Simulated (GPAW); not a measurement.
**1T-ZrSe2 monolayer: simulated STM images**

What would a tunnelling microscope show on 1T-ZrSe2 monolayer?

Calculated with GPAW 26.7.0; GPAW, PAW setups; layer in a repeated cell with vacuum, relaxation of atoms and in-plane cell, in the first sound run; inputs show where later runs differ.

Most raw output is cut from this account.

**1. The structure**

The cell holds 3 atoms: 2 Se and 1 Zr. Cell: a = 3.800 Å, b = 3.800 Å, c = 21.463 Å, α = 90.0°, β = 90.0°, γ = 120.0°. Vacuum lies along c.

**2. Relaxation**

Forces are removed first; all later runs use this geometry.

run.py

```python
import json
import numpy as np
from ase import Atoms
from ase.filters import FrechetCellFilter
from ase.optimize import BFGS
from gpaw import GPAW, PW

slab = Atoms(
    ['Se', 'Zr', 'Se'],
    positions=[
        [1.90000, 1.09697, 9.00000],
        [0.00000, 0.00000, 10.73167],
        [-0.00000, 2.19393, 12.46335]],
    cell=[[3.8, 0.0, 0.0], [-1.9, 3.2909, 0.0], [0.0, 0.0, 21.4633]],
    pbc=[True, True, True])

slab.calc = GPAW(mode=PW(600), xc='PBE', kpts={'size': (9, 9, 1), 'gamma': True},
                 occupations={'name': 'fermi-dirac', 'width': 0.05}, nbands='160%',
                 convergence={'density': 1e-05}, maxiter=200,
                 symmetry={'tolerance': 1e-3}, txt='slab.txt')
result = {}
# The in-plane cell is free; stress needs a cell that repeats along all three vectors
path = []
opt = BFGS(FrechetCellFilter(slab, mask=[1, 1, 0, 0, 0, 1]), maxstep=0.2)
opt.attach(lambda: path.append((slab.get_potential_energy(), slab.positions.tolist(), slab.get_forces().tolist())))
result['relaxed'] = bool(opt.run(fmax=0.02, steps=45))
result['path'] = path
result['cell'] = slab.cell.tolist()
print('in-plane lattice', slab.cell.cellpar().round(4)[[0, 1, 5]])
energy = slab.get_potential_energy()
fermi = slab.calc.get_fermi_level()
v = slab.calc.get_electrostatic_potential().mean((0, 1)) - fermi
n = slab.calc.get_pseudo_density().mean((0, 1))
L = slab.cell[2, 2]
z = np.arange(len(v)) * L / len(v)
low, high = slab.positions[:, 2].min(), slab.positions[:, 2].max()
below, above = np.interp([low - 6.8, high + 6.8], z, v)
slopes = [np.interp(x, z, np.gradient(v, z)) for x in (low - 6.8, high + 6.8)]
eps = np.array([[slab.calc.get_eigenvalues(k, s) for k in range(len(slab.calc.get_ibz_k_points()))]
                for s in range(slab.calc.get_number_of_spins())]) - fermi
top, bottom = eps[eps < 0].max(), eps[eps > 0].min()
dipole = slab.get_dipole_moment()[2]
print(f'energy {energy:.4f} eV, Fermi level {fermi:.4f} eV, dipole {dipole:.5f} e A')
print(f'potential 6.8 A off the faces, from the Fermi level: lower {below:.4f} eV, upper {above:.4f} eV')
print(f'slope of the potential there: lower {slopes[0]:.5f}, upper {slopes[1]:.5f} eV/A')
print(f'nearest levels on the mesh: {top:.4f} and {bottom:.4f} eV')
print('magnetic moment', round(slab.get_magnetic_moment(), 3))
result.update(energy=energy, fermi=fermi, dipole=dipole, below=below, above=above, slopes=slopes, edges=[top, bottom],
              z=z.tolist(), v=v.tolist(), n=n.tolist(), positions=slab.positions.tolist(),
              forces=slab.get_forces(apply_constraint=False).tolist(), moments=slab.get_magnetic_moments().tolist())
json.dump(result, open('result.json', 'w'))
```

Started as:

```bash
$ OMP_NUM_THREADS=1 OPENBLAS_NUM_THREADS=1 python run.py
```

Elapsed: 4.5 min, on 1 thread of Arm Neoverse V2, shared host; peak memory 0.38 GiB.

This step gave:

| Property | Result |
| --- | --- |
| dipole along the normal | 6.74e-4 e·Å |
| levels nearest the Fermi level on the mesh | -0.2327, 0.2903 eV from the Fermi level |

Electrostatic potential energy of an electron (without an applied field's), less the Fermi level, planar mean against z:

```csv
z (Å),"electrostatic potential energy of an electron (without an applied field's), less the Fermi level, planar mean (eV)"
0,5.39
1,5.39
2,5.39
3,5.39
4,5.39
5,5.39
6,5.39
7,5.33
8,4.09
9,-12.5
10,-5.56
11,-13.2
12,-10.0
13,0.213
14,5.13
15,5.38
16,5.39
17,5.39
18,5.39
19,5.39
20,5.39
21,5.39
```

The pseudo valence density, planar mean oscillates, so the rows of the table below give means over windows of 1 Å about each position, cut where the curve ends. Its maxima inside the range that stand out by 2 % of the span (Å: e/Å³): 8.8: 0.303, 9.6: 0.368, 10.8: 0.848, 11.8: 0.368, 12.7: 0.303. Its minima: 9.1: 0.183, 10.0: 0.351, 11.5: 0.351, 12.4: 0.183.

Pseudo valence density, planar mean against z; means over each step:

```csv
z (Å),"pseudo valence density, planar mean (e/Å³)"
5,1.1e-5
6,2.3e-4
7,0.00478
8,0.0866
9,0.258
10,0.427
11,0.633
12,0.299
13,0.195
14,0.0196
15,9.3e-4
16,4.6e-5
```

The relaxation lowered the energy of the cell by 0.216 eV (energies extrapolated to zero smearing; the optimiser's log prints free energies). The largest force left on a free atom is 0.0020 eV/Å.

**3. The slab's potential**

With the geometry fixed, the planar mean of the potential gives the vacuum level on each side.

This step: GPAW, PAW setups; slab in vacuum (GPAW 26.7.0).

The cell differs from the one that the last finished run ended in (c 21.463 → 21.162 Å).

run.py

```python
import json
import numpy as np
from ase import Atoms
from ase.dft.stm import STM
from gpaw import GPAW, PW

slab = Atoms(
    ['Se', 'Zr', 'Se'],
    positions=[
        [1.89804, 1.09584, 9.00000],
        [0.00000, -0.00000, 10.58106],
        [-0.00000, 2.19166, 12.16214]],
    cell=[[3.79607, -0.0, 0.0], [-1.89804, 3.2875, 0.0], [0.0, 0.0, 21.1621]],
    pbc=[True, True, False])

slab.calc = GPAW(mode=PW(400), xc='PBE', kpts={'size': (9, 9, 1), 'gamma': True},
                 occupations={'name': 'fermi-dirac', 'width': 0.05}, nbands='160%',
                 convergence={'density': 1e-05}, maxiter=200,
                 poissonsolver={'dipolelayer': 'xy'},
                 symmetry={'tolerance': 1e-3}, txt='slab.txt')
result = {}
energy = slab.get_potential_energy()
fermi = slab.calc.get_fermi_level()
v = slab.calc.get_electrostatic_potential().mean((0, 1)) - fermi
n = slab.calc.get_pseudo_density().mean((0, 1))
L = slab.cell[2, 2]
z = np.arange(len(v)) * L / len(v)
low, high = slab.positions[:, 2].min(), slab.positions[:, 2].max()
below, above = np.interp([low - 6.8, high + 6.8], z, v)
slopes = [np.interp(x, z, np.gradient(v, z)) for x in (low - 6.8, high + 6.8)]
eps = np.array([[slab.calc.get_eigenvalues(k, s) for k in range(len(slab.calc.get_ibz_k_points()))]
                for s in range(slab.calc.get_number_of_spins())]) - fermi
top, bottom = eps[eps < 0].max(), eps[eps > 0].min()
dipole = slab.get_dipole_moment()[2]
print(f'energy {energy:.4f} eV, Fermi level {fermi:.4f} eV, dipole {dipole:.5f} e A')
print(f'potential 6.8 A off the faces, from the Fermi level: lower {below:.4f} eV, upper {above:.4f} eV')
print(f'slope of the potential there: lower {slopes[0]:.5f}, upper {slopes[1]:.5f} eV/A')
print(f'nearest levels on the mesh: {top:.4f} and {bottom:.4f} eV')
print('magnetic moment', round(slab.get_magnetic_moment(), 3))
result.update(energy=energy, fermi=fermi, dipole=dipole, below=below, above=above, slopes=slopes, edges=[top, bottom],
              z=z.tolist(), v=v.tolist(), n=n.tolist(), positions=slab.positions.tolist(),
              forces=slab.get_forces(apply_constraint=False).tolist(), moments=slab.get_magnetic_moments().tolist())

# Images need the states of the whole zone, up to time reversal
slab.calc = slab.calc.fixed_density(symmetry={'point_group': False}, txt='states.txt', nbands='250%',
                                    convergence={'bands': 'CBM+1.3'})
stm = STM(slab)
result['stm'] = []
for bias in [-1.0, 1.0]:
    height = high + 3.5
    current = stm.get_averaged_current(bias, height)
    x, y, h = stm.scan(bias, current)
    i, f = divmod(height / L * stm.ldos.shape[2], 1)
    I = abs((1 - f) * stm.ldos[:, :, int(i)] + f * stm.ldos[:, :, int(i) + 1])
    print(f'bias {bias} V: mean current at 3.5 A {current:.4e}, corrugation {np.ptp(h):.4f} A')
    result['stm'].append(dict(bias=bias, current=current, h=(h - high).tolist(), I=I.tolist()))
json.dump(result, open('result.json', 'w'))
```

The job ended after 79 s (1 thread; peak memory 0.37 GiB).

Numbers from this step:

| Item | Value |
| --- | --- |
| dipole along the normal | 5.22e-4 e·Å |
| levels nearest the Fermi level on the mesh | -0.2324, 0.2900 eV from the Fermi level |
| upper work function | 5.391 eV |
| lower work function | 5.396 eV |
| corrugation -1 | 0.3471 Å |
| corrugation 1 | 0.6255 Å |
| upper ionisation energy | 5.623 eV |

Table of electrostatic potential energy of an electron (without an applied field's), less the Fermi level, planar mean by z:

```csv
z (Å),"electrostatic potential energy of an electron (without an applied field's), less the Fermi level, planar mean (eV)"
0.0,5.39
0.5,5.40
1.0,5.40
1.5,5.40
2.0,5.40
2.5,5.40
3.0,5.40
3.5,5.40
4.0,5.40
4.5,5.40
5.0,5.40
5.5,5.39
6.0,5.39
6.5,5.37
7.0,5.30
7.5,4.94
8.0,3.34
8.5,-3.28
9.0,-14.4
9.5,-6.54
10.0,-7.30
10.5,-15.6
11.0,-10.2
11.5,-5.22
12.0,-13.1
12.5,-7.47
13.0,2.03
13.5,4.65
14.0,5.23
14.5,5.35
15.0,5.38
15.5,5.39
16.0,5.39
16.5,5.39
17.0,5.39
17.5,5.39
18.0,5.39
18.5,5.39
19.0,5.39
19.5,5.39
20.0,5.39
20.5,5.39
21.0,5.39
```

Pseudo valence density, planar mean against z:

```csv
z (Å),"pseudo valence density, planar mean (e/Å³)"
5.5,5.7e-5
6.0,2.5e-4
6.5,0.00111
7.0,0.00527
7.5,0.0240
8.0,0.0997
8.5,0.273
9.0,0.206
9.5,0.367
10.0,0.415
10.5,0.822
11.0,0.519
11.5,0.354
12.0,0.256
12.5,0.294
13.0,0.153
13.5,0.0396
14.0,0.00850
14.5,0.00182
15.0,4.1e-4
15.5,9.2e-5
16.0,2.1e-5
```

Tip height over the top atom over a1 and a2. Sample bias -1 V, constant current at the mean current 3.5 Å over the top atom.

Ten even steps from '_' (3.32 Å) to '@' (3.67 Å):
```
____..--==++****####****++==--..____
__..--==++**##########**++==--..____
..--==++####%%%%%%%%####++==--......
::==++####%%@@@@@@%%####++==::......
--++**##%%@@@@@@@@%%##**++--::....::
==**##%%@@@@@@@@@@%%##**==--::..::--
++**##%%@@@@@@@@%%##**++==::....::==
**####%%@@@@@@%%####**==--......--==
**####%%%%%%%%####**==--::....::--==
****##########****==--::......::--==
++****####****++==--::..____..::--==
==++++++++++====--::..______..::--==
--========----::......____......::--
::------::::::..................::::
..................::::::::..........
______......::::----------::::......
______....::--============--::....__
______..::--==++******++==--::..____
```
Columns: a1 from 0 to 0.944; rows upwards: a2 from 0 to 0.944.

Local density of states summed over the bias window over a1 and a2. Sample bias -1 V, constant height 3.5 Å over the top atom.

Ten even steps from '_' (3.13 × 1e-6 arbitrary) to '@' (7.82 × 1e-6 arbitrary):
```
______..::--==++++++++==--::..______
____..::--++**********++--::..______
....::==++**##%%%%##**++==::....____
..::--++**%%%%@@%%%%**++--::....__..
::--++**%%@@@@@@@@%%**++--::........
--==**##%%@@@@@@%%##**==--..........
--++**%%@@@@@@@@%%**++--::........::
==++**%%%%@@%%%%**++==::....__....::
==++**##%%%%##**++==--....____....--
==++**********++==--::..______..::--
--==++++++++==--::....________....::
------==------::....__________....::
::::::::::::......____________......
................______________......
..____..............................
__________..........::..........____
________......::::----::::......____
______....::----======----::....____
```
Columns: a1 from 0 to 0.944; rows upwards: a2 from 0 to 0.944.

Tip height over the top atom over a1 and a2. Sample bias 1 V, constant current at the mean current 3.5 Å over the top atom.

Ten even steps from '0' (3.09 Å) to '9' (3.72 Å):
```
012456778877654210
124567888887654210
245678899887654211
456789999987654323
567899999987654334
678899999887654445
778999999877654456
788999998876554556
788899888766544566
778888877665555566
777777776655555566
666666665555555556
555555555455554555
444444444455544444
222233445555554433
111123455666554321
000134566666654310
001245677777654210
```
Columns: a1 from 0 to 0.944; rows upwards: a2 from 0 to 0.944.

Local density of states summed over the bias window over a1 and a2. Sample bias 1 V, constant height 3.5 Å over the top atom.

Ten even steps from '_' (0.29 × 1e-5 arbitrary) to '@' (1.20 × 1e-5 arbitrary):
```
____....::--==++****++==--::....____
__....::--++****##****++--::....____
....::==++**##%%%%##**++==::....____
..::--++**%%%%@@%%%%**++--::........
::--++**%%@@@@@@@@%%**++--::::....::
--==**##%%@@@@@@%%##**==--::::..::::
==++**%%@@@@@@@@%%**++==--::::::::--
==**##%%%%@@%%%%##**==----::::::----
++****##%%%%##****++==--::::::::--==
==++**********++====----::::::----==
====++++++++====------::::::::------
------==----------::::::::::::::----
::::::::::::::::::::::::::::::::::::
..........::::::::::::::::::::::::::
..............::::::----::::::......
________....::::----------::::....__
________..::::----====----::::..____
______....::--====++====--::....____
```
Columns: a1 from 0 to 0.944; rows upwards: a2 from 0 to 0.944.

The layer is gapped, so the Fermi level lies somewhere inside the gap, set by smearing and numerics, and these work functions are no property of the material; the band edges below the vacuum level are. The potential is flat to 2.3e-5 eV/Å where it is read, so the vacuum is wide enough.

**4. A changed run**

One more run, with changed settings.

run.py, as its differences from that of step 3:

```diff
@@ -3,4 +3,4 @@
 from ase import Atoms
-from ase.dft.stm import STM
 from gpaw import GPAW, PW
+from gpaw.external import ConstantElectricField
 
@@ -13,3 +13,3 @@
     cell=[[3.79607, -0.0, 0.0], [-1.89804, 3.2875, 0.0], [0.0, 0.0, 21.1621]],
-    pbc=[True, True, False])
+    pbc=[True, True, True])
 
@@ -17,4 +17,4 @@
                  occupations={'name': 'fermi-dirac', 'width': 0.05}, nbands='160%',
-                 convergence={'density': 1e-05}, maxiter=200,
-                 poissonsolver={'dipolelayer': 'xy'},
+                 convergence={'density': 1e-05}, maxiter=50,
+                 external=ConstantElectricField(0.1, [0, 0, 1]),
                  symmetry={'tolerance': 1e-3}, txt='slab.txt')
@@ -42,16 +42,2 @@
               forces=slab.get_forces(apply_constraint=False).tolist(), moments=slab.get_magnetic_moments().tolist())
-
-# Images need the states of the whole zone, up to time reversal
-slab.calc = slab.calc.fixed_density(symmetry={'point_group': False}, txt='states.txt', nbands='250%',
-                                    convergence={'bands': 'CBM+1.3'})
-stm = STM(slab)
-result['stm'] = []
-for bias in [-1.0, 1.0]:
-    height = high + 3.5
-    current = stm.get_averaged_current(bias, height)
-    x, y, h = stm.scan(bias, current)
-    i, f = divmod(height / L * stm.ldos.shape[2], 1)
-    I = abs((1 - f) * stm.ldos[:, :, int(i)] + f * stm.ldos[:, :, int(i) + 1])
-    print(f'bias {bias} V: mean current at 3.5 A {current:.4e}, corrugation {np.ptp(h):.4f} A')
-    result['stm'].append(dict(bias=bias, current=current, h=(h - high).tolist(), I=I.tolist()))
 json.dump(result, open('result.json', 'w'))
```

Wall time 62 s (1 thread); peak memory 0.29 GiB.

The run finished. A setting was moved off its sound value on purpose, so it serves as a test and not as the result.

The fault put into the input: a field without a dipole layer in a repeating cell (field = 0.1, dipole = false and pbc_z = true).

The two runs compared:

```csv
quantity,this run,sound run,difference
dipole along the normal (e·Å),0.047845,5.225e-4,0.0473
```

One result that differs is the dipole along the normal, 0.0478 e·Å against 5.2e-4 e·Å.

**5. Results**

```
work function, upper and lower face (Fermi level placed in the gap by the smearing) : 5.391 and 5.396 eV
ionisation energy from the upper face (highest filled level on the mesh)            : 5.62 eV
electron affinity from the upper face (lowest empty Kohn-Sham level on the mesh)    : 5.10 eV
dipole along the normal                                                             : 5.2e-4 e Å, near the numerical noise
corrugation at -1 V                                                                 : 0.347 Å
corrugation at 1 V                                                                  : 0.626 Å
```

**Reading.** The corrugation at constant current is largest at 1 V, where the tip height varies by 0.63 Å over the cell. Negative sample bias images filled states, positive bias empty ones. The levels nearest the Fermi level on the mesh lie 0.522 eV apart, so the slab is gapped there: the smearing puts the Fermi level inside the gap, and from either face the ionisation energy is the work function plus 0.23 eV. Both are Kohn-Sham levels on the mesh, and semilocal gaps are too small, so the affinity tends to come out too large and the ionisation energy too small. The images are of Tersoff-Hamann type: an s-wave tip, no tip-sample forces, heights closer than in a microscope. Biases count from a Fermi level whose place in the gap is arbitrary, so only their reach past the band edges has a meaning. The small printed dipole stands for a step of -7.6 meV from the lower to the upper face, and the probes find -5.3 meV; values this small are near the numerical noise of both. The layer's cell and atoms come from the relaxation; spin-orbit coupling and temperature are left out.

[Logs are printed without paths, hosts, clocks, repeated set-up lines and the standing remarks that a program may print on its own settings, such as how far it seeks lower states.]

[Hosts, paths, dates, database ids (printed as entryN), source tags and the programs' standing remarks are cut or masked in the printed files.]
